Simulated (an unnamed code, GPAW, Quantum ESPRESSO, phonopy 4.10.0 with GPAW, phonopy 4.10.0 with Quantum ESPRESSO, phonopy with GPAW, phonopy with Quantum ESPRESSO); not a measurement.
# CsH3Pb (Pm-3m): frozen phonons in the unit cell

Is this structure of CsH3Pb (Pm-3m) stable at the zone centre, and do the programs agree?

Main program and level: Quantum ESPRESSO 7.5; DFT PBE, scalar-relativistic, plane waves, JTH PAW pseudopotentials (first level).

The structure was built from a prototype and need not be the compound's stable phase.

## (1) Starting point

The structure is cubic, space group Pm-3m (No. 221). Conventional cell: a = 5.025 Å, b = 5.025 Å, c = 5.025 Å, α = 90.00°, β = 90.00°, γ = 90.00°. Nearest to Cs lie 12 H at 3.55 Å. Pb has 6 H at 2.51 Å nearest. H has 2 Pb at 2.51 Å and 8 H at 3.55 Å and 4 Cs at 3.55 Å nearest. Farther neighbours are not listed.

## (2) A probe with smearing

A cheap run with smearing and empty bands tells whether the crystal has a gap, which sets the smearing width and the k meshes later on.

This step: DFT PBE, scalar-relativistic, plane waves, PAW; PAW set soft_1 (unnamed code).

File input.yaml:

```yaml
crystal:
  lattice:
    - [5.0246, 0.0, 0.0]
    - [0.0, 5.0246, 0.0]
    - [0.0, 0.0, 5.0246]
  atoms:
    - { symbol: Cs, position: [0.0, 0.0, 0.0] }
    - { symbol: Pb, position: [0.5, 0.5, 0.5] }
    - { symbol: H, position: [0.5, 0.5, 0.0] }
    - { symbol: H, position: [0.5, 0.0, 0.5] }
    - { symbol: H, position: [0.0, 0.5, 0.5] }
kpoints:
  mp_grid: { grid: [4, 4, 4] }
hamiltonian:
  xc: pbe
  pseudopotentials: { kind: paw, paw: { folder: soft_1 } }
scf:
  occupations: { method: gaussian, width: 0.1 }
output:
  forces: true
  stress: true
  eigenvalues: true
```

The run is started by

```sh
> dft run input.yaml --threads 4 --pin off --max-ram 9216MiB --backend cpu --events-out ev --progress --plain --runs-dir out
```

Planned after this: the level's own cell, Quantum ESPRESSO PBE; displaced cells, Quantum ESPRESSO PBE (own cell); force constants by phonopy, Quantum ESPRESSO PBE (own cell); the level's own cell, GPAW PBE; displaced cells, GPAW PBE (own cell); force constants by phonopy, GPAW PBE (own cell); the two compared: Quantum ESPRESSO PBE JTH PAW 40 (own cell) and GPAW PBE 650 (own cell); displaced cells, GPAW PBE dzp; from forces to phonons, GPAW PBE dzp; the two compared: Quantum ESPRESSO PBE JTH PAW 40 (own cell) and GPAW PBE dzp; the ladder. Settings of the main run: X PBE, P JTH PAW, cutoff 40 Ry, smearing width 0.002 Ry, 6×6×6 k-mesh, own relaxed cell on, 1×1×1 supercell, displacement 0.02 Å, n displaced cells 3.

What does the calculation give for the highest and lowest optical mode, Quantum ESPRESSO PBE JTH PAW 40 (own cell); and highest optical zone-centre mode (first level)?

With Quantum ESPRESSO PBE the optical modes of CsH3Pb at the zone centre run from 1065i to 426 cm⁻¹, so the structure is a saddle point at this level. Without the LO-TO term the highest polar mode is the transverse one. In the first level's cell, GPAW PBE dzp misses Quantum ESPRESSO PBE JTH PAW 40 by 25 % of its largest frequency in size (root mean square). Each in its own relaxed cell, GPAW PBE 650 misses Quantum ESPRESSO PBE JTH PAW 40 by 2.4 % of its largest frequency in size (root mean square).

* highest and lowest optical mode, Quantum ESPRESSO PBE JTH PAW 40 (own cell): 426 and -1065 cm⁻¹
* highest and lowest optical mode, GPAW PBE 650 (own cell): 424 and -1115 cm⁻¹
* highest and lowest optical mode, GPAW PBE dzp: 374 and -1136 cm⁻¹
* highest optical zone-centre mode (no LO-TO term) (first level): 426.4 cm⁻¹

GPAW PBE 650 (own cell) and GPAW PBE dzp stand 24 % apart by the same measure. Imaginary modes count as negative numbers here; near zero a small change of the force constants moves a frequency far, so these shares overstate differences in soft modes and another measure could rank the levels otherwise. The forces of GPAW PBE dzp don't sum to zero, a ripple of the grid, which takes part in the differences above. Every level has imaginary modes at the zone centre, so this structure is a saddle point. No LO-TO term was added to the displaced-cell results, so polar modes near Γ lack their splitting. These are harmonic frequencies at zero temperature: anharmonic shifts and linewidths and thermal expansion are left out. Spin-orbit coupling is left out, which can matter for the heavy elements here. The structure is a hypothetical one, built on a prototype.

Measured cost (PBE, CsH3Pb, 5 atoms), on shared hosts:

| program | run | k-mesh | cutoff | basis | supercell | hardware | wall time |
| --- | --- | --- | --- | --- | --- | --- | --- |
| unnamed code | SCF | 4×4×4 | 420 eV | – | – | 4 threads of Arm Neoverse V1 | 0.75 s |

[Host names and launcher messages were left out of these logs when they were recorded.]

[Logs are printed without paths, hosts, clocks, repeated set-up lines and the standing remarks that a program may print on its own settings, such as how far it seeks lower states.]

[Hosts, paths, dates, database ids (printed as entryN), source tags and the programs' standing remarks are cut or masked in the printed files.]
